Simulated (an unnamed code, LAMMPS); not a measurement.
# A frame of amorphous polythiophene with methane (capped chains of 7 units) from 440 K (258 atoms): where an added charge goes, part 2 of 4

Aim: add and remove one electron in a frame of amorphous polythiophene with methane (capped chains of 7 units) from 440 K (258 atoms), with atoms held and relaxed, and read trapping energy and localisation.

unnamed code; Kohn-Sham DFT, PBE+D3(BJ), PAW (set soft_2), plane waves.

The cell: 126 C, 28 S and 104 H. The network of contacts between molecules at the start is that of the classical potential that made the cell. Sampling is at Γ alone, for a cell whose shortest periodic width is 16 Å.

So far. Step 2 (Single point at the start): The r.m.s. force at the start is 1.1 eV/Å. Step 3 (Relaxation): The relaxation converged after 50 steps, 15.9 eV below its start, with a largest force component of 0.041 eV/Å.

## 4. Single point at the relaxed geometry

The electronic structure is read at the final geometry, in a run of its own.

File input.yaml:

```yaml
crystal:
  lattice:
    - [15.60683, 0.0, 0.0]
    - [0.0, 15.60683, 0.0]
    - [0.0, 0.0, 15.60683]
  atoms:
    - { symbol: C, position: [0.95634, 0.7219, 0.27737] }
    - { symbol: C, position: [0.02801, 0.65909, 0.26911] }
    - { symbol: C, position: [0.11131, 0.66614, 0.29773] }
    - { symbol: C, position: [0.16286, 0.59405, 0.27833] }
    - { symbol: C, position: [0.11941, 0.53055, 0.23401] }
    - { symbol: S, position: [0.01346, 0.56211, 0.21662] }
    [... 246 atom lines left out ...]
    - { symbol: H, position: [0.02397, 0.02388, 0.40912] }
    - { symbol: C, position: [0.88334, 0.3043, 0.09715] }
    - { symbol: H, position: [0.91959, 0.3249, 0.04061] }
    - { symbol: H, position: [0.87792, 0.35787, 0.14215] }
    - { symbol: H, position: [0.91665, 0.25115, 0.12851] }
    - { symbol: H, position: [0.81915, 0.28321, 0.07814] }
kpoints:
  mp_grid: { grid: [1, 1, 1] }
hamiltonian:
  xc: pbe
  dispersion: d3bj
scf:
  occupations: { method: fixed }
output:
  forces: true
  stress: true
  populations: intrinsic
  dos:
    method: { smearing: { sigma: 0.08 } }
    de: 0.1
    projected: { site_lists: { C: [C], H: [H], S: [S] } }
  eigenvalues: true
  write_density: true
  write_potential: true
  volumetric_format: npy
```

The run is started by

```bash
$ dft run input.yaml --threads 4 --pin off --max-ram 15872MiB --backend cpu --events-out ev --progress --plain --runs-dir out
```

Numbers of over 12 decimals in the logs are rounded to 6 here.

What it wrote:

```text
[...]
Crystal: 258 atoms, lattice volume = 3801.405 Å³
Basis set: ecut = 420 eV, 74269 PW (Γ), exchange–correlation on 216×216×216 points (8 copies of the dense FFT grid, shifted against one another)
Bands: 646, of which v1, the nominal top of the filled ones, is band 388 counted from 1 (387 counted from 0)
Symmetry: 1 space group operations
[...]
k-points: 1
[...]
SCF iter   1: F=—  HF=-58541.402635 eV  |F-HF|=—  |Δ(HF+E_count)|=         —  Δρ=5.52e-3  dr2=2.41e0  ethr=1.77e-3  ⟨swp⟩=4.0  Hψ=2332  notcnv=0  defer=254
[...]
SCF iter  11: F=-58540.867079 eV  HF=-58540.867079 eV  |F-HF|=2.44e-8  |Δ(HF+E_count)|=   2.25e-8  Δρ=7.69e-7  dr2=4.85e-8  ethr=1.29e-11  ⟨swp⟩=23.0  Hψ=6581  notcnv=0
SCF 1 converged in 11 iterations: F = -58540.867079 eV  dr2 = 4.85e-8
[...]
WARN: The input density's exchange-correlation potential varies sharply where the density is thin. Do not read a vacuum level from v_tot or v_xc, or from such a field of the output density. On a cell that repeats whose density bears no net charge and no dipole along the vacuum's axis use v_es (v_loc + v_h of the components); [...]
SCF converged after 11 iterations
Free energy (F): -58540.867079 eV
[...]
Internal energy: -58540.867079 eV  (E = F + TS)
E sigma→0 (E₀):  -58540.867079 eV
Fermi energy:    0.866403 eV
[...]
--- Forces (eV/Å), atoms counted from 1 ---
  atom   1  C     -0.00440238     0.00412543     0.00723334
  atom   2  C      0.00266353    -0.00049645     0.00067664
  atom   3  C     -0.00241745     0.00744055     0.00060347
  atom   4  C      0.00094728    -0.00494858    -0.00114457
  atom   5  C      0.00184376     0.00317453     0.00021747
  atom   6  S     -0.00186895    -0.00178264     0.00168628
  atom   7  C      0.00002622    -0.00353820    -0.00160549
  atom   8  C     -0.00027865     0.00434209     0.00227259
  atom   9  C     -0.00472905    -0.00412652    -0.00329095
  atom  10  C      0.00351386    -0.00133513     0.00049724
  atom  11  S      0.00007637     0.00202557     0.00186152
  atom  12  C      0.00025503    -0.00150801    -0.00166457
  atom  13  C     -0.00328292     0.00340272     0.00073968
  atom  14  C      0.00284336    -0.00670504    -0.00115940
[...]
atom 257  H      0.00131462    -0.00185756     0.00171819
  atom 258  H     -0.00006560    -0.00008696     0.00031173
  max |Σ_I F_I| component: 5.80e-5 eV/Å
--- Stress (GPa, compression-positive) ---
       -0.287725      -0.039794      -0.026998
       -0.039794      -0.324370      -0.012518
       -0.026998      -0.012518      -0.317184
  P = ⅓ Tr σ = -0.3098 GPa (-3.098 kbar)
--- Band table (eV) ---
[...]
--- intrinsic populations: 258 sites ---
  site symbol       q [e]
     0      C      4.5317
     1      C      4.1340
     2      C      4.2209
[...]
257      H      0.8158
  spilling = -0.000000 (of n_electrons = 776.000000)
```

The job ended after 53 s (4 threads of Intel Xeon 6975P-C (Granite Rapids), shared host; peak memory 5.7 GiB; 3.4 min of CPU time).

The program notes that the exchange-correlation potential is rough where the density is thin.

Numbers from this run:

- free energy: -58540.8671 eV
- free energy per atom: -226.9026 eV/atom
- SCF cycles: 11
- pressure: -0.3098 GPa
- r.m.s. force component: 0.00362 eV/Å
- longest force: 0.04306 eV/Å
- Fermi energy: 0.8664 eV
- gap (highest filled to lowest empty level): 1.351 eV

Intrinsic-atomic-orbital charges by element and coordination:

```tsv
element	coordination	atoms	mean charge (e)	spread	least	most
C	all	126	-0.231	0.144	-0.739	-0.128
C	3	112	-0.182	0.0312	-0.227	-0.128
C	4	14	-0.618	0.101	-0.739	-0.517
H	all	104	0.188	0.0062	0.170	0.201
S	all	28	0.339	0.0099	0.323	0.361
```

Density of states as counts of states in windows of 1 eV (from the Fermi level), total and the larger projections:

```tsv
from (eV)	to (eV)	total	C p	S p	H s	C s
-14	-13	39.8	11.4	0.6	2.7	14.7
-13	-12	31.5	7.1	0.4	7.4	14.8
-12	-11	11.5	5.6	0.1	0.8	4.1
-11	-10	27.8	15.0	1.2	2.6	7.3
-10	-9	26.1	13.3	2.7	3.1	5.7
-9	-8	66.1	35.1	7.4	9.1	7.5
-8	-7	22.2	13.5	2.7	2.9	2.3
-7	-6	53.7	37.3	4.7	8.2	1.6
-6	-5	118.3	83.2	10.7	19.3	1.9
-5	-4	113.8	67.2	24.9	18.0	0.7
-4	-3	41.0	17.4	18.4	2.1	0.5
-3	-2	39.2	25.7	12.9	0.3	0.0
-2	-1	43.0	23.6	18.9	0.3	0.0
-1	0	18.0	16.2	1.3	0.3	0.0
0	1	3.8	3.7	0.1	0.0	0.0
1	2	15.5	11.4	3.2	0.2	0.0
2	3	22.9	13.9	5.1	0.7	1.0
3	4	59.4	23.0	13.5	5.1	5.2
4	5	84.8	32.3	9.4	9.2	6.1
```

The curve was stored every 0.10 eV, coarse against its broadening of 0.08 eV, so these counts are rough.

With fixed occupations the program's Fermi level is the highest filled level; weight inside the gap is the broadening of levels at its edges.

Between -19 and -14 eV lie 120 more states.

The levels nearest the highest filled one (over half full), pooled over k-points and spins:

```tsv
level less the highest filled one (eV)	occupation
-0.407	2
-0.385	2
-0.110	2
-0.0765	2
-0.0021	2
0	2
1.35	0
1.44	0
1.47	0
1.53	0
1.72	0
1.81	0
```

Valence density in the ac plane at fractional y = 0.229, with atoms of S and C and H within 0.2 Å of it. It is the smooth field of the valence electrons, not physical close to the nuclei.

Ten even steps from '0' (0.0 e/Å³) to '9' (1.8 e/Å³), each cell a mean:
```
000000110000000000000000002566542100000000000
000001221000122100000000000136997410000000000
000000110001356421111000000012466421000000000
630000000001244322576421000000112211000001235
420000000000001012587764100000000000000025545
000000000000000000112221000000000000000024211
000000000000000000000000000000000000000000000
000000000000000000000000000000000000000000000
100001221111100000000000000000012343322223332
200015863222331000000000000000013799632345445
200013531001220000000000000000001597311124554
000000000000000000000000000000000363100001221
000000000000000000000000000000000000000000000
001222100001210000000000000000000000000000000
235555310002641000000000000000000001111001122
345446310001110000000000000000000024554456764
111232100000000000000000000111000135546678852
000000000000000001111000014554200013432122210
000000000000011123454210125435310000000000000
000000000000256533466310113443100000000000000
000001310000279621122210000000000000000013100
000001110000134210000000000000000000000111100
000000000000000000000000000100000000000000000
000000000000000000000000015742100000000000000
```
Columns run along a (15.6 Å), rows up along c (15.6 Å). Atoms in or near the plane, at fractional coordinates: S at (0.61, 0.22), C at (0.91, 0.31), S at (0.08, 0.36), H at (0.27, 0.38), C at (0.69, 0.91), H at (0.59, 0.01), C at (0.76, 0.59), S at (0.94, 0.58), H at (0.75, 0.52), H at (0.01, 0.83), H at (0.91, 0.78).

Electrostatic potential energy in the ac plane at fractional y = 0.229, with atoms of S and C and H within 0.2 Å of it. With pseudopotentials it is smooth inside the atoms' cores, unlike the true potential.

Values in eV, 13 rows by 16 columns, each cell a mean:
```
  4   4   0   3   3   4   5   6   5  -1 -19 -13   3   5   5   4
 -2   4   2   2  -6  -8  -2  -3   5   5  -2 -14  -1   4   4   1
 -5   5   5   5   4   3  -8 -18  -6   4   5   4   3   4  -8  -9
  5   5   5   5   6   6   5   5   4   5   5   5   5   5   3   4
  3   4  -2   3   3   5   5   5   5   5   5   1  -7  -1  -2  -7
  0   0 -12   1  -5   3   5   5   5   5   5  -4 -24  -2 -15 -27
  5   5   5   5   5   5   5   5   5   5   5   2  -4   5   4   3
 -1 -15  -2   3  -6   4   4   5   5   5   5   5   4   4   4   3
 -9 -24  -5   4  -2   5   5   5   5   5   4   3 -15 -20 -19 -15
  4   4   5   5   5   4  -2   1   2 -15 -16   1  -7  -9  -5   0
  5   5   4   4  -4 -12 -12  -8   1 -13 -13   4   5   5   3   4
  5   2  -3   4  -2  -5   3   3   5   5   5   5   5   4  -1   2
  5   5   5   5   5   5   6   5   4 -10   1   5   5   5   5   4
```
Columns run along a (15.6 Å; values clipped at the 3rd and 97th percentile), rows up along c (15.6 Å). Atoms in or near the plane, at fractional coordinates: S at (0.61, 0.22), C at (0.91, 0.31), S at (0.08, 0.36), H at (0.27, 0.38), C at (0.69, 0.91), H at (0.59, 0.01), C at (0.76, 0.59), S at (0.94, 0.58), H at (0.75, 0.52), H at (0.01, 0.83), H at (0.91, 0.78).

Filled and empty levels are parted by 1.35 eV (at Γ alone); a semilocal functional tends to put such gaps too low. It is the spacing of short capped chains, not of the long polymer. In a disordered cell it changes from sample to sample, and tail or defect levels can set it. Mean intrinsic-atomic-orbital charges: C -0.23, H +0.19, S +0.34 e. The largest share in the top eV of filled states is C p (92 % of the projected weight), and in the lowest eV of empty states C p (77 % of the projected weight).

## 5. An extra electron, atoms held

The electron count changes by one with the atoms held: a vertical process, on a uniform background, with spin and a narrow Fermi–Dirac smearing. Its energy against the neutral cell hangs on the program's zero of potential.

File input.yaml:

```yaml
crystal:
  lattice:
    - [15.60683, 0.0, 0.0]
    - [0.0, 15.60683, 0.0]
    - [0.0, 0.0, 15.60683]
  atoms:
    [... the 258 atom lines of step 4 ...]
total_charge: -1
kpoints:
  mp_grid: { grid: [1, 1, 1] }
hamiltonian:
  xc: pbe
  dispersion: d3bj
scf:
  occupations: { method: fermi_dirac, width: 0.01 }
  lower_state_search: "off"
output:
  forces: true
  stress: true
  populations: true
  dos:
    method: { smearing: { sigma: 0.08 } }
    de: 0.1
    projected: { site_lists: { C: [C], H: [H], S: [S] } }
  eigenvalues: true
  write_density: true
  write_potential: true
  volumetric_format: npy
magnetization:
  spin_polarized: true
  initial_magnetization: 1
```

What it wrote:

```text
[...]
Crystal: 258 atoms, lattice volume = 3801.405 Å³
Basis set: ecut = 420 eV, 74269 PW (Γ), exchange–correlation on 216×216×216 points (8 copies of the dense FFT grid, shifted against one another)
Bands: 647, of which v1, the nominal top of the filled ones, is band 389 counted from 1 (388 counted from 0)
Symmetry: 1 space group operations
[...]
k-points: 1
[...]
Starting moments: Σ|m| = 1 μB on 258 of 258 sites
[...]
SCF iter   1: F=—  HF=-58693.838441 eV  |F-HF|=—  |Δ(HF+E_count)|=         —  Δρ=4.92e-2 (↑4.90e-2 ↓4.92e-2)  dr2=5.14e2  dr2_m=1.28e-2  M=1.000 μB ∫|m|=1.022 μB  β_m=1.00  ethr=3.10e-3  ⟨swp⟩=5.0  Hψ=5324  notcnv=0  defer=344
[...]
SCF iter   2: F=—  HF=-58613.375783 eV  |F-HF|=—  |Δ(HF+E_count)|=         —  Δρ=3.32e-2 (↑3.32e-2 ↓3.32e-2)  dr2=2.31e2  dr2_m=1.68e-3  M=0.915 μB ∫|m|=1.011 μB  β_m=0.30  ethr=3.10e-3  ⟨swp⟩=2.0  Hψ=2186  notcnv=0  defer=498
[...]
spin=Collinear: Resta preconditioning applied to the charge; magnetization (m = ρ↑ − ρ↓) channel mixes plain (no charge-response kernel on spin).
SCF iter   3: F=—  HF=-58562.820993 eV  |F-HF|=—  |Δ(HF+E_count)|=    5.06e1  Δρ=2.09e-2 (↑2.08e-2 ↓2.09e-2)  dr2=7.09e1  dr2_m=7.29e-3  M=0.266 μB ∫|m|=0.550 μB  β_m=0.30  ethr=3.10e-3  ⟨swp⟩=3.0  Hψ=1897  notcnv=0  defer=494
[...]
SCF iter  14: F=—  HF=-58538.582165 eV  |F-HF|=—  |Δ(HF+E_count)|=   9.34e-4  Δρ=8.31e-5 (↑8.31e-5 ↓6.22e-5)  dr2=2.40e-3  dr2_m=8.37e-5  M=0.707 μB ∫|m|=0.816 μB  β_m=0.30  ethr=2.45e-6  ⟨swp⟩=1.0  Hψ=792  notcnv=0  defer=502
[...]
spin-set hold released at iteration 14 (site moments contracting): the magnetisation degrees of freedom join the quasi-Newton model from the next iteration; the mixer history was flushed
SCF iter  15: F=—  HF=-58538.582659 eV  |F-HF|=—  |Δ(HF+E_count)|=   4.94e-4  Δρ=2.03e-4 (↑2.03e-4 ↓7.88e-5)  dr2=1.49e-2  dr2_m=3.13e-4  M=0.761 μB ∫|m|=0.872 μB  β_m=0.20  ethr=3.09e-7  ⟨swp⟩=2.0  Hψ=910  notcnv=0  defer=502  recentre
[...]
SCF iter  27: F=-58538.586245 eV  HF=-58538.586245 eV  |F-HF|=3.68e-8  |Δ(HF+E_count)|=   6.21e-9  Δρ=4.89e-7 (↑4.89e-7 ↓3.33e-7)  dr2=4.36e-8  dr2_m=3.88e-9  M=0.888 μB ∫|m|=1.078 μB  ethr=1.29e-11  ⟨swp⟩=22.0  Hψ=12350  notcnv=0
SCF 1 converged in 27 iterations: F = -58538.586245 eV  dr2 = 4.36e-8
[...]
SCF converged after 27 iterations
Magnetization: 0.8884 μB (388.9442 up, 388.0558 down)
Absolute magnetization: 1.0783 μB (∫|ρ↑−ρ↓|, with the PAW one-centre terms)
[...]
Per-site moments (μB) at R_I (Å): [(-3.0744000268017944e-5, 0.452742), (0.00175471, 0.568853), (-0.000223571, 0.449571), (0.0012052, 0.448981), (-0.000726442, 0.571641), [...]
Free energy (F): -58538.586245 eV
[...]
Internal energy: -58538.567595 eV  (E = F + TS)
E sigma→0 (E₀):  -58538.576920 eV
Entropy (-TS):   -0.018650 eV (-0.072 meV/atom)
Fermi energy:    2.319646 eV
[...]
--- Forces (eV/Å), atoms counted from 1 ---
  atom   1  C     -0.00566956     0.00396514     0.00053315
  atom   2  C      0.02433321     0.02692068     0.01871019
  atom   3  C     -0.03390544     0.01866068    -0.00729045
  atom   4  C      0.01126986    -0.01283275    -0.00534888
  atom   5  C      0.01876186    -0.02137324    -0.00071268
  atom   6  S     -0.00284731    -0.00593706    -0.00672453
  atom   7  C     -0.05337835     0.01831923    -0.01463984
  atom   8  C      0.02054941     0.01821249     0.00319985
  atom   9  C     -0.03147197     0.00099071    -0.01848864
  atom  10  C      0.04824613    -0.05866034    -0.00763557
  atom  11  S      0.01327572     0.00476509     0.00740807
  atom  12  C     -0.07767536     0.03555592     0.00529349
  atom  13  C      0.01740565    -0.02798427     0.01075723
  atom  14  C     -0.07544270    -0.02714485    -0.03245824
[...]
atom 257  H     -0.00298968    -0.00041258     0.00254829
  atom 258  H      0.00394042    -0.00026634     0.00182024
  max |Σ_I F_I| component: 3.48e-5 eV/Å
--- Stress (GPa, compression-positive) ---
       -0.267575      -0.070696      -0.046106
       -0.070696      -0.263475      -0.009493
       -0.046106      -0.009493      -0.348294
  P = ⅓ Tr σ = -0.2931 GPa (-2.931 kbar)
--- Band table (eV) ---
[...]
--- Löwdin populations: 258 sites ---
  site symbol       q [e]    m [muB]
     0      C      4.4562    -0.0001
     1      C      4.0864     0.0046
     2      C      4.1671    -0.0011
[...]
257      H      0.8023    -0.0000
  spilling = 0.012915 (of n_electrons = 777.000000)
```

Elapsed: 2.3 min, on 4 threads; peak memory 10 GiB; 9 min of CPU time.

An extra electron, atoms held: the energy stands 2.28 eV above that of the reference, with a moment of 0.89 μB.

The levels nearest the highest filled one (over half full), pooled over k-points and spins:

```tsv
level less the highest filled one (eV)	occupation
-0.029	1
-0.0228	1
-0.0198	1
0	1
1.40	0.469
1.41	0.408
1.43	0.068
1.43	0.045
```

Spin density in the ac plane at fractional y = 0.229, with atoms of S and C and H within 0.2 Å of it.

Values in units of 1e-3 e/Å³, 13 rows by 16 columns, each cell a mean:
```
 0.0  0.0  0.3  0.2  0.0  0.1  0.0  0.1  0.0 -0.1  0.2  2.3  0.3  0.0  0.0  0.0
 0.0  0.3  0.5  0.1  0.2  0.2  0.5  3.6  0.6  0.1  1.3  1.1  0.1  0.0  0.0  0.0
 0.0  0.1  0.1  0.0  0.2  0.1  2.6  3.2  0.1  0.0  0.0  0.0  0.0  0.0  0.1  0.1
 0.0  0.0  0.0  0.1  0.0  0.1  0.6  0.7  0.1  0.0  0.0  0.0  0.0  0.1  0.0  0.0
 0.0  0.0 -0.4  0.6  0.5  0.1  0.1  0.1  0.1  0.0  0.0  0.0  0.1  0.5  0.1  0.4
 0.0  0.0 -0.1  0.1  0.0  0.0  0.0  0.0  0.0  0.0  0.0  0.1  0.0  0.0  0.0  0.3
 0.1  0.1  0.0  0.2  0.5  0.1  0.0  0.0  0.0  0.0  0.0  0.1  0.2  0.0  0.0  0.1
 0.5  2.3  0.2  0.1  0.5  0.1  0.0  0.0  0.0  0.0  0.1  0.2  0.8  0.3  0.7  0.7
 0.0  2.1  0.8  0.0  0.0  0.0  0.1  0.1  0.2  0.7  0.4  0.2  2.3  0.9  5.7  2.8
 0.1  0.4  0.2  0.1  0.4  0.1  1.0  0.4  0.2  3.1  1.2 -0.1  0.0 -0.1  3.4  3.0
 0.0  0.0  0.2  0.1  2.6  1.7  0.1  0.0  0.1  0.7  2.9  0.1  0.1  0.0  0.0  0.0
 0.0  0.0 -0.1  0.0 -0.1  0.0  0.0 -0.1  0.2  0.0  0.2  0.0  0.0  0.0  0.0  0.0
 0.1  0.1  0.4  0.2  0.0 -0.1  0.0  0.0  0.0  0.0 -0.1  0.1  0.0  0.0  0.0  0.0
```
Columns run along a (15.6 Å), rows up along c (15.6 Å). Atoms in or near the plane, at fractional coordinates: S at (0.61, 0.22), C at (0.91, 0.31), S at (0.08, 0.36), H at (0.27, 0.38), C at (0.69, 0.91), H at (0.59, 0.01), C at (0.76, 0.59), S at (0.94, 0.58), H at (0.75, 0.52), H at (0.01, 0.83), H at (0.91, 0.78).

(Part 2 of 4 ends here.)

[Logs are printed without paths, hosts, clocks, repeated set-up lines and the standing remarks that a program may print on its own settings, such as how far it seeks lower states.]

[Hosts, paths, dates, database ids (printed as entryN), source tags and the programs' standing remarks are cut or masked in the printed files.]
